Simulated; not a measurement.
# The 1T-HfS2 bilayer (AA) under a gate, part 4 of 4

How does the 1T-HfS2 bilayer (AA) take up charge from its gate?

Plane-wave DFT, PBE-D3(BJ), built-in PAW (set soft_1); PAW set soft_1 (the session's first sound run).

So far. Step 11 (Gated layer, added electrons -10×10¹³ per cm²): Against the uncharged case this takes -8.29 V.

### Step 13. The same run with other settings

This step: plane-wave DFT, PBE-D3(BJ), built-in PAW (set soft_1).

A run with a changed input: it repeats the earlier run at 1 × 10¹³ added electrons per cm² with scf.occupations.width from 0.02585 removed, scf.occupations.method from fermi_dirac to tetrahedron and basis.ecutwfc to 58.8 Ry.

The input, input.yaml:

```yaml
crystal:
  lattice:
    - [3.6117701412, 0.0, 0.0]
    - [-1.8058850706, 3.1278846949, 0.0]
    - [0.0, 0.0, 48.1097668274]
  atoms:
    - { symbol: S, position: [0.6666666667, 0.3333333333, 0.4094802636] }
    - { symbol: Hf, position: [0.0, 0.0, 0.4397887206] }
    - { symbol: S, position: [0.3333333333, 0.6666666667, 0.4700329164] }
    - { symbol: S, position: [0.6666666667, 0.3333333333, 0.5299670836] }
    - { symbol: Hf, position: [0.0, 0.0, 0.5602112794] }
    - { symbol: S, position: [0.3333333333, 0.6666666667, 0.5905197364] }
  periodic: [true, true, false]
  symmetry: { detect: true }
total_charge: -0.011297
kpoints:
  mp_grid: { grid: [48, 48, 1] }
  band_path:
    path: [[0, 0, 0], [0.5, 0, 0], [0.33333333, 0.33333333, 0], [0, 0, 0]]
    npoints: 16
hamiltonian:
  xc: pbe
  dispersion: d3bj
  pseudopotentials: { kind: paw, paw: { folder: soft_1 } }
scf:
  occupations: { method: tetrahedron }
  convergence: { dr2_threshold: 1.0e-10 }
output:
  forces: true
  eigenvalues: true
  write_potential: true
  write_density: true
  volumetric_format: npy
external_charges:
  - { charge: 0, barrier: 10, axis: 3, height: 31.91, sigma: 0.25 }
  - { charge: 0.011297, axis: 3, height: 33.41, sigma: 0.5 }
basis:
  ecutwfc: "58.8 Ry"
```

The run is started by

```bash
> dft run input.yaml --threads 4 --pin off --max-ram 16384MiB --backend cpu --events-out ev --progress --plain --runs-dir out
```

Numbers of over 12 decimals in the logs are rounded to 6 here.

The log of the run:

```text
Warning: output.forces, output.stress, relax.cell or npt_langevin: where a Kohn–Sham band that disperses or a degenerate level is filled in part under the method tetrahedron, the forces or the stress that this run publishes need not agree with its energy (scf.occupations.method in the input reference, under Limitations); prefer a smearing scheme for the forces or the stress
[...]
Crystal: 6 atoms, lattice volume = 543.506 Å³
Basis set: ecut = 800.014756 eV, 27935 PW (Γ), exchange–correlation on 72×72×900 points (8 copies of the dense FFT grid, shifted against one another)
Bands: 46, of which v1, the nominal top of the filled ones, is band 38 counted from 1 (37 counted from 0)
Symmetry: 6 space group operations
k-points: 217 of 2304 (time reversal used)
[...]
SCF iter   1: F=—  HF=-35065.503282 eV  |F-HF|=—  |Δ(HF+E_count)|=         —  Δρ=2.60e-2  dr2=5.88e0  ethr=3.10e-3  ⟨swp⟩=16.6  Hψ=74729  notcnv=0  defer=3
[...]
SCF iter  20: F=-35063.778854 eV  HF=-35063.778854 eV  |F-HF|=7.28e-12  |Δ(HF+E_count)|=  4.22e-10  Δρ=5.95e-8  dr2=4.69e-11  ethr=1.00e-12  ⟨swp⟩=22.5  Hψ=94904  notcnv=0
SCF 1 converged in 20 iterations: F = -35063.778854 eV  dr2 = 4.69e-11
[...]
SCF converged after 20 iterations
Stability not checked: this state was not tested for a lower state beside it, because cold or Methfessel-Paxton smearing, or corrected tetrahedra, fill the levels in a way that the test cannot read (fill_not_monotonic; see scf.lower_state_search)
Free energy (F): -35063.778854 eV
[...]
Internal energy: -35063.778854 eV  (E = F + TS)
E sigma→0 (E₀):  -35063.778854 eV
Fermi energy:    -4.804945 eV
[...]
--- Forces (eV/Å), atoms and charges each counted from 1 ---
  atom   1  S      0.00000000     0.00000000     0.00348241
  atom   2  Hf     0.00000000    -0.00000000    -0.00558545
  atom   3  S      0.00000000    -0.00000000     0.00509603
  atom   4  S      0.00000000     0.00000000     0.01256441
  atom   5  Hf    -0.00000000     0.00000000    -0.04642510
  atom   6  S      0.00000000    -0.00000000     0.02760785
  external charge   1     0.00000000     0.00000000     0.00428228
  external charge   2     0.00000000     0.00000000    -0.00102191
  max |Σ_I F_I| component, the external charges' with the atoms': 5.15e-7 eV/Å
--- Band table (eV; the first three rows and the last of 217) ---
  k-point 0: bands = [... 34 lower, -6.0317, -6.0317, -5.9337, -5.9337, -3.9332, -3.9332, -3.8803, -3.8803, ... 4 higher]
  k-point 1: bands = [... 34 lower, -6.0671, -6.0469, -5.9710, -5.9477, -3.9273, -3.9154, -3.8739, -3.8622, ... 4 higher]
  k-point 2: bands = [... 34 lower, -6.1615, -6.0905, -6.0764, -5.9882, -3.9150, -3.8638, -3.8602, -3.8099, ... 4 higher]
  k-point 216: bands = [... 34 lower, -7.9748, -7.7933, -7.7757, -7.6528, -3.1946, -3.0776, -2.4758, -2.4687, ... 4 higher]
```

Wall time 13 min (4 threads of Arm Neoverse V1, shared host); peak memory 8.2 GiB; 52 min of CPU time.

This step gave:

```
potential beyond the upper barrier and gate, less the barrier, from the Fermi level : 4.404 eV
```

Electronic bands along the path, in eV, zero at the Fermi level:

```
  point  band 35  band 36  band 37  band 38  band 39  band 40  band 41  band 42
      Γ    -1.23    -1.23    -1.13    -1.13     0.87     0.87     0.92     0.92
halfway    -2.14    -2.01    -1.93    -1.56     0.44     0.50     2.16     2.22
      M    -2.79    -2.31    -2.20    -2.15    -0.02     0.08     3.00     3.05
halfway    -3.24    -2.99    -2.69    -2.42     0.82     0.97     2.74     2.78
      K    -3.17    -2.99    -2.97    -2.85     1.61     1.73     2.33     2.34
halfway    -2.79    -2.73    -1.86    -1.72     1.15     1.27     1.40     1.59
      Γ    -1.23    -1.23    -1.13    -1.13     0.87     0.87     0.92     0.92
```

```
                                                                                quantity  this run  earlier run  difference
potential beyond the upper barrier and gate, less the barrier, from the Fermi level (eV)     4.404        4.436      -0.032
```

It moves by -0.0323 eV.

Of the bands kept, 1 crosses the Fermi level on this path.

### Step 14. Varying the input

Another changed input: it repeats the earlier run at 1 × 10¹³ added electrons per cm² with kpoints.mp_grid.shift to [0.5, 0.5, 0.0] and crystal.symmetry from detect: true to detect: false.

input.yaml, as its differences from that of step 13:

```diff
@@ -13,6 +13,6 @@
   periodic: [true, true, false]
-  symmetry: { detect: true }
+  symmetry: { detect: false }
 total_charge: -0.011297
 kpoints:
-  mp_grid: { grid: [48, 48, 1] }
+  mp_grid: { grid: [48, 48, 1], shift: [0.5, 0.5, 0.0] }
   band_path:
@@ -25,3 +25,3 @@
 scf:
-  occupations: { method: tetrahedron }
+  occupations: { method: fermi_dirac, width: 0.02585 }
   convergence: { dr2_threshold: 1.0e-10 }
@@ -36,3 +36 @@
   - { charge: 0.011297, axis: 3, height: 33.41, sigma: 0.5 }
-basis:
-  ecutwfc: "58.8 Ry"
```

The log of the run:

```text
[...]
Crystal: 6 atoms, lattice volume = 543.506 Å³
Basis set: ecut = 420 eV, 10481 PW (Γ), exchange–correlation on 50×50×648 points (8 copies of the dense FFT grid, shifted against one another)
Bands: 46, of which v1, the nominal top of the filled ones, is band 38 counted from 1 (37 counted from 0)
Symmetry: 1 space group operations
k-points: 1152 of 2304 (time reversal used)
[...]
SCF iter   1: F=—  HF=-35065.498688 eV  |F-HF|=—  |Δ(HF+E_count)|=         —  Δρ=2.60e-2  dr2=5.87e0  ethr=3.10e-3  ⟨swp⟩=17.2  Hψ=389168  notcnv=0  defer=3
[...]
SCF iter  15: F=-35063.773809 eV  HF=-35063.773809 eV  |F-HF|=4.00e-10  |Δ(HF+E_count)|=   1.66e-9  Δρ=5.21e-8  dr2=6.12e-11  ethr=1.00e-12  ⟨swp⟩=11.0  Hψ=400226  notcnv=0
SCF 1 converged in 15 iterations: F = -35063.773809 eV  dr2 = 6.12e-11
[...]
SCF converged after 15 iterations
Free energy (F): -35063.773809 eV
[...]
Internal energy: -35063.772932 eV  (E = F + TS)
E sigma→0 (E₀):  -35063.773371 eV
Entropy (-TS):   -0.000877 eV (-0.146 meV/atom)
Fermi energy:    -4.838434 eV
[...]
--- Forces (eV/Å), atoms and charges each counted from 1 ---
  atom   1  S      0.00000008    -0.00000005     0.00200394
  atom   2  Hf     0.00000002    -0.00000001    -0.00606024
  atom   3  S     -0.00000007     0.00000004     0.00704051
  atom   4  S      0.00000004    -0.00000002     0.01140161
  atom   5  Hf    -0.00000001     0.00000001    -0.04676585
  atom   6  S     -0.00000006     0.00000003     0.02911998
  external charge   1     0.00000000     0.00000000     0.00428291
  external charge   2     0.00000000     0.00000000    -0.00102187
  max |Σ_I F_I| component, the external charges' with the atoms': 9.78e-7 eV/Å
--- Band table (eV; the first three rows and the last of 1152) ---
  k-point 0: bands = [... 34 lower, -6.0585, -6.0436, -5.9608, -5.9435, -3.9296, -3.9213, -3.8743, -3.8662, ... 4 higher]
  k-point 1: bands = [... 34 lower, -6.1392, -6.0832, -6.0473, -5.9783, -3.9166, -3.8799, -3.8599, -3.8240, ... 4 higher]
  k-point 2: bands = [... 34 lower, -6.2404, -6.1896, -6.1392, -6.0365, -3.9054, -3.8479, -3.8074, -3.7516, ... 4 higher]
  k-point 1151: bands = [... 34 lower, -7.5911, -7.1228, -7.0045, -6.9569, -4.8143, -4.7215, -1.8110, -1.7630, ... 4 higher]
```

It took 26 min on 4 threads; peak memory 12 GiB; 1.8 h of CPU time.

Numbers from this step:

```yaml
energy_at_zero_smearing: -35063.7734 eV
potential_beyond_the_upper_barrier_and_gate_less_the_barrier_from_the_fermi_level: 4.436 eV
```

The electronic bands at the labelled points (eV, zero at the Fermi level):

```
  point  band 35  band 36  band 37  band 38  band 39  band 40  band 41  band 42
      Γ    -1.19    -1.19    -1.09    -1.09     0.90     0.90     0.96     0.96
halfway    -2.11    -1.98    -1.89    -1.53     0.47     0.53     2.19     2.25
      M    -2.75    -2.28    -2.17    -2.11     0.02     0.11     3.03     3.08
halfway    -3.21    -2.96    -2.66    -2.39     0.85     1.01     2.77     2.82
      K    -3.14    -2.95    -2.94    -2.81     1.64     1.76     2.36     2.37
halfway    -2.76    -2.70    -1.83    -1.69     1.18     1.30     1.44     1.62
      Γ    -1.19    -1.19    -1.09    -1.09     0.90     0.90     0.96     0.96
```

```
                                                                                quantity  this run  earlier run  difference
potential beyond the upper barrier and gate, less the barrier, from the Fermi level (eV)     4.436        4.436           0
```

Nothing in the table moves by 0.01 in its unit.

### Step 15. Results

```yaml
gap_with_uncharged_gates: 1.13 eV
gate_voltage_at_10x1e13_holes_per_cm2: -8.29 V
gate_voltage_at_10x1e13_electrons_per_cm2: +7.92 V
total_capacitance_near_8x1e13_holes_per_cm2: 2.09 µF/cm²
```

In words: Putting 10×10¹³ holes per cm² on the layer takes -8.29 V on the gate; how far the Fermi level moves against the bands is taken for single layers without spin and with an even electron count alone. Between the first holes and the first electrons the voltage runs over 2.65 V: the drop across the plates for that charge, plus the way of the Fermi level through the region of the 1.13 eV gap. The zero of the voltage lies where the smearing puts the uncharged Fermi level. Plates 5 Å apart would give 1.77 µF/cm² in vacuum; the computed total runs from 1.2 to 2.22 µF/cm². A value over that of the plates means that the screening charge has its centre outside the outer atoms; a low density of states works the other way. Few carriers sample few k-points, so the slopes at the lowest densities depend on the mesh and on the temperature. The gates are charged sheets behind model barriers, not atoms. Spin-orbit coupling is left out, which matters for the bands of elements this heavy.

[Logs are printed without paths, hosts, clocks, repeated set-up lines and the standing remarks that a program may print on its own settings, such as how far it seeks lower states.]

[Hosts, paths, dates, database ids (printed as entryN), source tags and the programs' standing remarks are cut or masked in the printed files.]

[Maps of the electrostatic potential energy from the program leave out the sawtooth potential of an applied field or a dipole correction, so their vacuum need not be flat; planar profiles and work functions include it.]
